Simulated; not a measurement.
Consider PtBr2 (1T sheet).

The cell holds 3 atoms: 1 Pt and 2 Br. Its edges and angles: a = 3.796 Å, b = 3.796 Å, c = 30.324 Å, α = 90.0°, β = 90.0°, γ = 120.0°. Vacuum lies along c.

```xyz
3
Lattice="0.0000 -2.6843 2.6843 2.6843 0.0000 -2.6843 17.5074 17.5074 17.5074" Properties=species:S:1:pos:R:3
Pt    5.5604    5.5604    5.5604
Br    8.1630    5.4786    5.4786
Br    5.6422    2.9579    5.6422
```

The structure was relaxed with PBEsol. The structure was generated from a model, not taken from a measurement. The runs that relaxed it are not among those shown. The program's search for lower electronic states was switched off, so nothing shows that the state found is the lowest. Spin-orbit coupling is left out unless a run names it. PAW set soft_2, made with PBE.

A constrained-RPA run (non-magnetic PBEsol; Pt d + anion p, bands v10 to c1, 6×6×1 mesh, medium accuracy) builds 11 functions on bands 7.5 eV wide, with 20.0 electrons in the window. The bare on-site interaction is 15.5 eV and the bare J 0.61 eV.

Question: What U and J survive the screening?

On the Pt d shell, U = 6.01 eV (39 % of the bare value), U′ = 5.11 eV, J = 0.44 eV.

The parent state is non-magnetic and the interaction static (zero frequency); U depends on the window and the orbitals, so it belongs to this model alone. Spin-orbit coupling, which is strong for atoms this heavy, is left out. A window that holds the anion p bands defines a model with explicit ligands; its U belongs to that model and is not the U of DFT+U.

Cost of the run (SCF and constrained RPA, PBEsol, PtBr2, 3 atoms, k-mesh 6×6×1, cutoff 420 eV, screening k-mesh 6×6×1): 6.8 min of wall time on 8 threads of Arm Neoverse V2, shared host.

[Paths, hosts, dates, memory and timing lines, banners, echoed tables and standing remarks are left out of the program output.]

[Logs are printed without paths, hosts, clocks, repeated set-up lines and the standing remarks that a program may print on its own settings, such as how far it seeks lower states.]

[Runs of the session that timed out or met a known fault of the program may be left out.]

[Hosts, paths, dates, database ids (printed as entryN), source tags and the programs' standing remarks are cut or masked in the printed files.]
